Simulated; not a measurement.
# Slab bands of 3 layers of Au on Cu(111)

Wanted: the bands of 3 layers of Au on Cu(111), and its levels against the vacuum.

Main program and level: unnamed code; plane-wave DFT, PBE, built-in PAW, in the first sound run; inputs show where later runs differ.

## 1. The starting structure

The cell holds 11 atoms: 8 Cu and 3 Au. Cell: a = 2.553 Å, b = 2.553 Å, c = 38.842 Å, α = 90.0°, β = 90.0°, γ = 60.0°. Vacuum lies along c.

## 2. Relaxing the slab

The structure is relaxed first, because levels and dipoles at a surface follow the positions of the outer atoms.

input.yaml

```yaml
crystal:
  lattice:
    - [2.5526554801, 0.0, 0.0]
    - [1.27632774, 2.2106644929, 0.0]
    - [0.0, 0.0, 38.8423447177]
  atoms:
    - { symbol: Cu, position: [0.6666666667, 0.6666666667, 0.2317058886] }
    - { symbol: Cu, position: [0.0, 0.0, 0.2853647109] }
    - { symbol: Cu, position: [0.3333333333, 0.3333333333, 0.3390235332] }
    - { symbol: Cu, position: [0.6666666667, 0.6666666667, 0.3926823555] }
    - { symbol: Cu, position: [0.0, 0.0, 0.4463411777] }
    - { symbol: Cu, position: [0.3333333333, 0.3333333333, 0.5] }
    - { symbol: Cu, position: [0.6666666667, 0.6666666667, 0.5536588223] }
    - { symbol: Cu, position: [0.0, 0.0, 0.6073176445] }
    - { symbol: Au, position: [0.3333333333, 0.3333333333, 0.6609764668] }
    - { symbol: Au, position: [0.6666666667, 0.6666666667, 0.7146352891] }
    - { symbol: Au, position: [0.0, 0.0, 0.7682941114] }
kpoints:
  mp_grid: { grid: [18, 18, 1] }
hamiltonian:
  xc: pbe
scf:
  occupations: { method: fermi_dirac, width: 0.1 }
  convergence: { dr2_threshold: 1.0e-08 }
efield:
  axis: 3
  dipole_correction: true
  ramp_position: 0.97
  ramp_width: 0.06
relax:
  f_tol: 0.01
  max_steps: 60
  constraints: [{ sites: [2, 3, 4, 5] }]
output:
  write_potential: true
  write_density: true
  volumetric_format: npy
```

Run with:

```bash
$ dft run input.yaml --threads 8 --pin off --max-ram 12288MiB --backend cpu --events-out ev --progress --plain --runs-dir out
```

Numbers of over 12 decimals in the logs are rounded to 6 here.

The program printed:

```text
Engine: dft, aarch64-unknown-linux-gnu
Pseudopotentials: kind: paw
Pseudopotential: Cu, paw, valence charge 19, recommended cutoff 420 eV (normal), Cu.paw
Pseudopotential: Au, paw, valence charge 19, recommended cutoff 420 eV (normal), Au.paw
Functional definition: PBE
  parameter kappa = 0.804
  parameter beta = 0.066725
  exchange = pbe_x(kappa = kappa, mu = beta*pi^2/3)
  correlation = pbe_c(beta = beta)
Crystal: 11 atoms, lattice volume = 219.190 Å³
Basis set: ecut = 420 eV, 4383 PW (Γ), exchange–correlation on 36×36×540 points (8 copies of the dense FFT grid, shifted against one another)
Bands: 126, of which v1, the nominal top of the filled ones, is band 105 counted from 1 (104 counted from 0)
Symmetry: 6 space group operations
Space group: P3m1 (ITA 156), of the structure as read, at distance tolerance 6.0e-5 Å
k-points: 37 of 324 (time reversal used)
Non-local potential: Cu, projectors of the file, l = 0: 3, l = 1: 2, l = 2: 3, l = 3: 1
Non-local potential: Au, projectors of the file, l = 0: 3, l = 1: 2, l = 2: 2, l = 3: 1
PAW form: soft (Blöchl's): semilocal exchange-correlation on the pseudo side does not see the compensation charge
PAW one-centre angular grid: Cu, 590 points (default); XC on 64 Gauss nodes
PAW one-centre angular grid: Au, 590 points (default); XC on 64 Gauss nodes
Initial density: superposition of atomic densities (neutral atoms: chi_scale 0, normalization atom), corrected by the library's trained network
Initial wavefunctions: pseudopotential atomic-orbital guess
Functional: x = pbe(κ = 0.804, μ = 0.219515), c = pbe(β = 0.066725)
SCF iter   1: F=—  HF=-92443.116288 eV  |F-HF|=—  |Δ(HF+E_count)|=         —  Δρ=4.21e-3  dr2=1.71e0  ethr=1.77e-3  p=0.025 e·Å  D=2.08e-2 V/Å  ΔV_dip=-0.81 eV  dr2_dipole=9.70e-1  V_vac-E_F(+/−)=3.95/4.76 eV  ⟨swp⟩=6.9  Hψ=18887  notcnv=0  defer=296
efield: sawtooth ramp at fractional position 0.9700 (set: `efield.ramp_position`, or a place that a band, a saddle search or an elastic batch's reference lends), width 0.0600; the density the first Hamiltonian is built on has a dipole p = 0.025 e·Å; the dipole correction subtracts the counter field D = 2.08e-2 V/Å, which shifts the + side's vacuum level by -0.81 eV against the − side's; the planar-averaged density in the ramp window peaks in size at 6.9e-5 e/Å³
preconditioner: auto → LDOS  [metal: Δε(μ)=0.029 eV  Ē_g=10.466 eV  σ=0.100 eV  W_gap=0.07  n_scr=32 (ndim 8)  ℏωp=27.6 eV  f_vac=0.389  D(μ)=3.46/eV (n_scr^D=20)  β→1.0]
SCF iter   2: F=—  HF=-92443.086336 eV  |F-HF|=—  |Δ(HF+E_count)|=   3.00e-2  Δρ=3.06e-3  dr2=3.38e-2  ethr=8.20e-4  p=-0.001 e·Å  D=-9.37e-4 V/Å  ΔV_dip=0.04 eV  dr2_dipole=1.81e-4  V_vac-E_F(+/−)=4.88/4.84 eV  ⟨swp⟩=2.3  Hψ=5674  notcnv=0  defer=332
SCF iter   3: F=—  HF=-92443.090632 eV  |F-HF|=—  |Δ(HF+E_count)|=   4.30e-3  Δρ=4.39e-3  dr2=3.10e-2  ethr=1.62e-5  p=-0.001 e·Å  D=-8.07e-4 V/Å  ΔV_dip=0.03 eV  dr2_dipole=3.01e-3  V_vac-E_F(+/−)=4.81/4.78 eV  ⟨swp⟩=2.7  Hψ=9310  notcnv=0  defer=332
SCF iter   4: F=—  HF=-92443.088113 eV  |F-HF|=—  |Δ(HF+E_count)|=   2.52e-3  Δρ=3.27e-3  dr2=1.58e-2  ethr=1.48e-5  p=-0.001 e·Å  D=-7.54e-4 V/Å  ΔV_dip=0.03 eV  dr2_dipole=7.72e-5  V_vac-E_F(+/−)=4.86/4.83 eV  ⟨swp⟩=2.4  Hψ=8361  notcnv=0  defer=332
SCF iter   5: F=—  HF=-92443.085447 eV  |F-HF|=—  |Δ(HF+E_count)|=   2.67e-3  Δρ=7.38e-4  dr2=8.97e-4  ethr=7.56e-6  p=-0.002 e·Å  D=-1.43e-3 V/Å  ΔV_dip=0.06 eV  dr2_dipole=3.12e-5  V_vac-E_F(+/−)=4.88/4.82 eV  ⟨swp⟩=2.1  Hψ=6401  notcnv=0  defer=323
SCF iter   6: F=—  HF=-92443.085191 eV  |F-HF|=—  |Δ(HF+E_count)|=   2.56e-4  Δρ=2.75e-4  dr2=1.12e-4  ethr=4.29e-7  p=-0.002 e·Å  D=-1.62e-3 V/Å  ΔV_dip=0.06 eV  dr2_dipole=6.14e-6  V_vac-E_F(+/−)=4.89/4.82 eV  ⟨swp⟩=2.4  Hψ=7781  notcnv=0  defer=323
SCF iter   7: F=—  HF=-92443.085176 eV  |F-HF|=—  |Δ(HF+E_count)|=   1.54e-5  Δρ=3.77e-5  dr2=1.60e-5  ethr=5.37e-8  p=-0.002 e·Å  D=-1.68e-3 V/Å  ΔV_dip=0.07 eV  dr2_dipole=5.42e-6  V_vac-E_F(+/−)=4.89/4.82 eV  ⟨swp⟩=2.2  Hψ=7790  notcnv=0  defer=323
SCF iter   8: F=—  HF=-92443.085045 eV  |F-HF|=—  |Δ(HF+E_count)|=   1.30e-4  Δρ=5.31e-5  dr2=1.38e-5  ethr=7.68e-9  p=-0.002 e·Å  D=-1.74e-3 V/Å  ΔV_dip=0.07 eV  dr2_dipole=3.80e-6  V_vac-E_F(+/−)=4.89/4.82 eV  ⟨swp⟩=2.2  Hψ=7361  notcnv=0  defer=313
SCF iter   9: F=—  HF=-92443.085045 eV  |F-HF|=—  |Δ(HF+E_count)|=   4.76e-7  Δρ=4.00e-5  dr2=7.51e-6  ethr=6.59e-9  p=-0.002 e·Å  D=-1.76e-3 V/Å  ΔV_dip=0.07 eV  dr2_dipole=1.24e-6  V_vac-E_F(+/−)=4.89/4.82 eV  ⟨swp⟩=1.2  Hψ=4377  notcnv=0  defer=313
SCF iter  10: F=—  HF=-92443.085045 eV  |F-HF|=—  |Δ(HF+E_count)|=   3.92e-8  Δρ=1.90e-5  dr2=1.13e-6  ethr=3.59e-9  p=-0.002 e·Å  D=-1.76e-3 V/Å  ΔV_dip=0.07 eV  dr2_dipole=1.66e-7  V_vac-E_F(+/−)=4.89/4.82 eV  ⟨swp⟩=1.2  Hψ=4371  notcnv=0  defer=313
SCF iter  11: F=—  HF=-92443.085045 eV  |F-HF|=—  |Δ(HF+E_count)|=   2.01e-7  Δρ=4.92e-6  dr2=4.66e-8  ethr=5.40e-10  p=-0.002 e·Å  D=-1.76e-3 V/Å  ΔV_dip=0.07 eV  dr2_dipole=4.86e-9  V_vac-E_F(+/−)=4.89/4.82 eV  ⟨swp⟩=2.1  Hψ=6126  notcnv=0  defer=313
SCF iter  12: F=—  HF=-92443.085045 eV  |F-HF|=—  |Δ(HF+E_count)|=   1.57e-7  Δρ=2.22e-6  dr2=1.55e-8  ethr=4.78e-12  p=-0.002 e·Å  D=-1.75e-3 V/Å  ΔV_dip=0.07 eV  dr2_dipole=2.26e-11  V_vac-E_F(+/−)=4.89/4.82 eV  ⟨swp⟩=11.2  Hψ=35811  notcnv=0
SCF iter  13: F=-92443.085045 eV  HF=-92443.085045 eV  |F-HF|=1.60e-8  |Δ(HF+E_count)|=   1.19e-8  Δρ=1.24e-6  dr2=3.33e-9  ethr=4.78e-12  p=-0.002 e·Å  D=-1.75e-3 V/Å  ΔV_dip=0.07 eV  dr2_dipole=3.69e-10  V_vac-E_F(+/−)=4.89/4.82 eV  ⟨swp⟩=10.2  Hψ=32372  notcnv=0
SCF 1 converged in 13 iterations: F = -92443.085045 eV  dr2 = 3.33e-9
  greatest PAW one-centre occupation: 1.000 electrons in one spin orbital (limit 2), on the Cu atom at site 0 (counted from 0), in its partial waves of l = 0
relax step   1: F+E_penalty+E_count = -92443.08504520 eV  Δ(F+E_penalty+E_count) = +0.000e0 eV  max|allowed force component| = 6.771e0 eV/Å  Δτ_max = 0.0000 Å  (13 SCF iters, accepted)
Initial density: handed on by an earlier stage of this run
Initial wavefunctions: those handed on with the density
iter 1 solved again at ethr=3.17e-4 eV; its pass at ethr=3.10e-3 eV (dr2=6.62e-1 eV) is discarded
SCF iter   1: F=—  HF=-92444.642632 eV  |F-HF|=—  |Δ(HF+E_count)|=         —  Δρ=8.34e-3  dr2=6.97e-1  ethr=3.17e-4  p=-0.002 e·Å  D=-1.76e-3 V/Å  ΔV_dip=0.07 eV  dr2_dipole=3.96e-1  V_vac-E_F(+/−)=4.92/4.86 eV  ⟨swp⟩=1.5  Hψ=19827  notcnv=0  defer=314
[...]
preconditioner: auto → LDOS  [metal: Δε(μ)=0.050 eV  Ē_g=9.887 eV  σ=0.100 eV  W_gap=0.12  n_scr=32 (ndim 8)  ℏωp=27.6 eV  f_vac=0.315  D(μ)=3.32/eV (n_scr^D=20)  β→1.0]
SCF iter   2: F=—  HF=-92447.029491 eV  |F-HF|=—  |Δ(HF+E_count)|=   9.64e-3  Δρ=2.51e-3  dr2=6.93e-2  ethr=8.51e-6  p=-0.017 e·Å  D=-1.42e-2 V/Å  ΔV_dip=0.55 eV  dr2_dipole=2.74e-6  V_vac-E_F(+/−)=5.36/4.81 eV  ⟨swp⟩=3.0  Hψ=9937  notcnv=0  defer=399  recentre
SCF iter   3: F=—  HF=-92447.017510 eV  |F-HF|=—  |Δ(HF+E_count)|=   1.20e-2  Δρ=9.39e-4  dr2=2.73e-3  ethr=8.51e-6  p=-0.012 e·Å  D=-1.00e-2 V/Å  ΔV_dip=0.39 eV  dr2_dipole=7.91e-7  V_vac-E_F(+/−)=5.20/4.81 eV  ⟨swp⟩=3.0  Hψ=8725  notcnv=0  defer=399
SCF iter   4: F=—  HF=-92447.016987 eV  |F-HF|=—  |Δ(HF+E_count)|=   5.23e-4  Δρ=2.22e-4  dr2=7.16e-5  ethr=1.31e-6  p=-0.013 e·Å  D=-1.08e-2 V/Å  ΔV_dip=0.42 eV  dr2_dipole=1.98e-6  V_vac-E_F(+/−)=5.22/4.81 eV  ⟨swp⟩=2.6  Hψ=6619  notcnv=0  defer=399
SCF iter   5: F=—  HF=-92447.016989 eV  |F-HF|=—  |Δ(HF+E_count)|=   1.76e-6  Δρ=1.42e-4  dr2=3.14e-5  ethr=3.43e-8  p=-0.013 e·Å  D=-1.06e-2 V/Å  ΔV_dip=0.41 eV  dr2_dipole=2.05e-6  V_vac-E_F(+/−)=5.22/4.81 eV  ⟨swp⟩=3.0  Hψ=9631  notcnv=0  defer=399
SCF iter   6: F=—  HF=-92447.016972 eV  |F-HF|=—  |Δ(HF+E_count)|=   1.63e-5  Δρ=3.93e-5  dr2=3.05e-6  ethr=1.50e-8  p=-0.013 e·Å  D=-1.06e-2 V/Å  ΔV_dip=0.41 eV  dr2_dipole=5.47e-8  V_vac-E_F(+/−)=5.22/4.81 eV  ⟨swp⟩=2.1  Hψ=7888  notcnv=0  defer=399
SCF iter   7: F=—  HF=-92447.016845 eV  |F-HF|=—  |Δ(HF+E_count)|=   1.27e-4  Δρ=1.00e-5  dr2=1.48e-7  ethr=1.46e-9  p=-0.013 e·Å  D=-1.06e-2 V/Å  ΔV_dip=0.41 eV  dr2_dipole=2.99e-8  V_vac-E_F(+/−)=5.22/4.81 eV  ⟨swp⟩=2.3  Hψ=6827  notcnv=0  defer=399
SCF iter   8: F=—  HF=-92447.016845 eV  |F-HF|=—  |Δ(HF+E_count)|=   1.69e-7  Δρ=5.44e-6  dr2=4.70e-8  ethr=7.06e-11  p=-0.013 e·Å  D=-1.06e-2 V/Å  ΔV_dip=0.41 eV  dr2_dipole=9.23e-9  V_vac-E_F(+/−)=5.22/4.81 eV  ⟨swp⟩=2.1  Hψ=6921  notcnv=0  defer=399
SCF iter   9: F=—  HF=-92447.016845 eV  |F-HF|=—  |Δ(HF+E_count)|=   3.37e-8  Δρ=2.24e-6  dr2=1.04e-8  ethr=2.25e-11  p=-0.013 e·Å  D=-1.06e-2 V/Å  ΔV_dip=0.41 eV  dr2_dipole=3.26e-9  V_vac-E_F(+/−)=5.22/4.81 eV  ⟨swp⟩=2.1  Hψ=6688  notcnv=0  defer=399
SCF iter  10: F=-92447.016845 eV  HF=-92447.016845 eV  |F-HF|=2.34e-9  |Δ(HF+E_count)|=   1.07e-8  Δρ=1.04e-6  dr2=2.58e-9  ethr=4.78e-12  p=-0.013 e·Å  D=-1.06e-2 V/Å  ΔV_dip=0.41 eV  dr2_dipole=3.91e-10  V_vac-E_F(+/−)=5.22/4.81 eV  ⟨swp⟩=9.3  Hψ=30379  notcnv=0
WARN: efield: at this solve's end the planar-averaged density reaches 3.80e-5 e/Å³ inside the ramp window [0.9443, 0.0557] (bound 1e-5 e/Å³), and -3.76e-5 e/Å³ on another of its planes; by the running means of the window's planes the mean density over a ramp is at most 3.73e-5 e/Å³, which is held to the bound (the quickstart, § The vacuum guard, A window that rings); the window's nearer edge stands 3.93 Å from this s [...]
SCF 17 converged in 10 iterations: F = -92447.016845 eV  dr2 = 2.58e-9
relax step  17: F+E_penalty+E_count = -92447.01684501 eV  Δ(F+E_penalty+E_count) = -3.655e-3 eV  max|allowed force component| = 6.368e-3 eV/Å  Δτ_max = 0.0388 Å  (10 SCF iters, accepted)
NSCF: frozen V_eff on 37 k-points
the band table was solved once a step of the walk had ended and its energy, with any forces and stress, was formed, with the checks that follow a solve (22620 applications of the Hamiltonian). They found nothing against the state; the energy, forces and stress were not computed again (output.eigenvalues in the input reference)
WARN: The output density's exchange-correlation potential varies sharply where the density is thin. Do not read a vacuum level from v_tot or v_xc, or from such a field of the output density. On a cell that repeats whose density bears no net charge and no dipole along the vacuum's axis use v_es (v_loc + v_h of the components); under efield.dipole_correction with no amplitude use v_es + v_field, which holds any externa [...]
SCF converged after 10 iterations
Free energy (F): -92447.016845 eV
Harris-Foulkes:  -92447.016845 eV  (|F-HF|=2.34e-9)
Internal energy: -92446.907092 eV  (E = F + TS)
E sigma→0 (E₀):  -92446.961969 eV
Entropy (-TS):   -0.109753 eV (-9.978 meV/atom)
Fermi energy:    10.369197 eV
Dipole field:    D = -0.010670 V/Å  (p = -0.012925 e·Å, saw-weighted, corrected)
Work function:   Φ+ = 5.2195 eV   Φ− = 4.8054 eV
Levels:          The Fermi level and band energies are counted from a zero that moves with the ramp; work functions are not
Vacuum region:   at the solve's end the planar-averaged density reaches 3.80e-5 e/Å³ inside the ramp window [0.9443, 0.0557] (bound 1e-5 e/Å³), and -3.76e-5 e/Å³ on another of its planes; by the running means of the window's planes the mean density over a ramp is at most 3.73e-5 e/Å³, which is held to the bound (the quickstart, § The vacuum guard, A window that rings)
--- Per-component energies (eV) ---
  E_band       = -5058.412394
  E_kinetic    = 4226.122154
  E_local      = -624015.581559  (includes V_loc(G=0)·N_el)
  E_nonlocal   = 3342.108088
  E_hartree    = 308924.589871
  E_xc         = -1404.327992
  E_vxc        = -1755.377664  (∫ρ·V_xc dr)
  E_paw        = -42426.423096  (= ΣΔE_a)
  E_vpaw       = -4705.849687  (= ΣTr[D̂ρ^β])
  E_aug_tail   = 0.006646  (compensation charges beyond the density's cutoff)
  E_efield     = 0.000069  (sawtooth field / dipole correction)
  E_vefield    = 0.984255  (∫n·V_field dr)
  E_ewald      = 258906.598727
  E_smearing   = -0.109753  (= −TS)
  E_closure    = -0.000000  (closes the sum)
  Σ components = -92447.016845   (vs F -92447.016845, Δ=0.00e0)
--- Forces (eV/Å), atoms counted from 1 ---
  atom   1  Cu    -0.00000000    -0.00000000    -0.00031046
  atom   2  Cu    -0.00000000    -0.00000000     0.00056465
  atom   3  Cu    -0.00000000     0.00000000    -0.06506145
  atom   4  Cu     0.00000000     0.00000000    -0.01637673
  atom   5  Cu    -0.00000000    -0.00000000     0.00853672
  atom   6  Cu     0.00000000    -0.00000000     0.08064807
  atom   7  Cu     0.00000000     0.00000000    -0.00636843
  atom   8  Cu     0.00000000     0.00000000    -0.00516275
  atom   9  Au     0.00000000     0.00000000     0.00374337
  atom  10  Au    -0.00000000     0.00000000    -0.00027475
  atom  11  Au    -0.00000000    -0.00000000     0.00008060
  max |Σ_I F_I| component: 1.88e-5 eV/Å
--- Band table (eV; the first three rows and the last of 37) ---
  k-point 0: bands = [... 101 lower, 8.5876, 8.5876, 8.7055, 8.7055, 8.7705, 8.7705, 8.7734, 8.7734, ... 17 higher]
  k-point 1: bands = [... 101 lower, 8.5131, 8.5893, 8.6045, 8.7078, 8.7268, 8.7440, 8.7749, 9.0475, ... 17 higher]
  k-point 2: bands = [... 101 lower, 8.4492, 8.5937, 8.6685, 8.6712, 8.7137, 8.7793, 9.0147, 9.5838, ... 17 higher]
  k-point 36: bands = [... 101 lower, 13.6785, 13.8253, 13.8293, 13.8767, 14.1076, 14.4755, 14.7447, 15.3000, ... 17 higher]
--- Relaxed structure (17 steps of the walk, 17 accepted, 0 SCFs on fresh bases) ---
  F+E_penalty+E_count = -92447.01684501 eV   max|allowed force component| = 6.368e-3 eV/Å
  atoms:
    - { symbol: Cu, position: [0.666667, 0.666667, 0.231423] }
    - { symbol: Cu, position: [-2.952854307974294e-19, 4.429281461980731e-19, 0.285103] }
    - { symbol: Cu, position: [0.333333, 0.333333, 0.3390235332] }
    - { symbol: Cu, position: [0.666667, 0.666667, 0.392682] }
    - { symbol: Cu, position: [0.0, 0.0, 0.4463411777] }
    - { symbol: Cu, position: [0.333333, 0.333333, 0.500000] }
    - { symbol: Cu, position: [0.666667, 0.666667, 0.554138] }
    - { symbol: Cu, position: [4.0353939468052367e-19, -6.053090920233758e-19, 0.607676] }
    - { symbol: Au, position: [0.333333, 0.333333, 0.671214] }
    - { symbol: Au, position: [0.666667, 0.666667, 0.754207] }
    - { symbol: Au, position: [8.432048776543688e-17, -1.2648073164870586e-16, 0.843163] }
```

Run time: 9.4 min. Hardware: 8 threads of Arm Neoverse N1, shared host; peak memory 1.9 GiB.

Relaxation path:

| step | energy less that of the first step (eV) | largest force component (eV/Å) |
| --- | --- | --- |
| 1 | 0.0000 | 6.7713 |
| 2 | -1.5182 | 3.7022 |
| 3 | -2.3811 | 2.2327 |
| 4 | -2.8751 | 1.4143 |
| 5 | -3.1619 | 0.9374 |
| 6 | -3.3594 | 0.7431 |
| 7 | -3.5163 | 0.5816 |
| 8 | -3.6321 | 0.3942 |
| 9 | -3.7279 | 0.3059 |
| 10 | -3.7951 | 0.2030 |
| 11 | -3.8484 | 0.1611 |
| 12 | -3.8854 | 0.1074 |
| 13 | -3.9092 | 0.0792 |
| 14 | -3.9237 | 0.0393 |
| 15 | -3.9267 | 0.0773 |
| 16 | -3.9281 | 0.1194 |
| 17 | -3.9318 | 0.0064 |

The run keeps the 6 symmetry operations that it works with, so distortions that break them were not tested.

The atoms that moved most (Å):

| atom | dx | dy | dz | length |
| --- | --- | --- | --- | --- |
| Au11 | 0.000 | 0.000 | 2.908 | 2.908 |
| Au10 | 0.000 | 0.000 | 1.537 | 1.537 |
| Au9 | 0.000 | 0.000 | 0.398 | 0.398 |
| Cu7 | 0.000 | 0.000 | 0.019 | 0.019 |
| Cu8 | 0.000 | 0.000 | 0.014 | 0.014 |
| Cu1 | 0.000 | 0.000 | -0.011 | 0.011 |
| Cu2 | 0.000 | 0.000 | -0.010 | 0.010 |

This step gave:

```yaml
energy_at_zero_smearing: -92446.9620 eV
work_function_upper_face: 5.220 eV
work_function_lower_face: 4.805 eV
dipole_along_the_normal: -0.01293 e·Å
step_between_the_vacuum_levels: 0.4141 eV
```

The relaxation took 17 steps and lowered the energy by 3.9 eV; the largest force on the free atoms ends at 0.0064 eV/Å.

The work function of the upper face is 5.22 eV.

(Part 1 of 3 ends here.)

[Logs are printed without paths, hosts, clocks, repeated set-up lines and the standing remarks that a program may print on its own settings, such as how far it seeks lower states.]

[Hosts, paths, dates, database ids (printed as entryN), source tags and the programs' standing remarks are cut or masked in the printed files.]

[Maps of the electrostatic potential energy from the program leave out the sawtooth potential of an applied field or a dipole correction, so their vacuum need not be flat; planar profiles and work functions include it.]
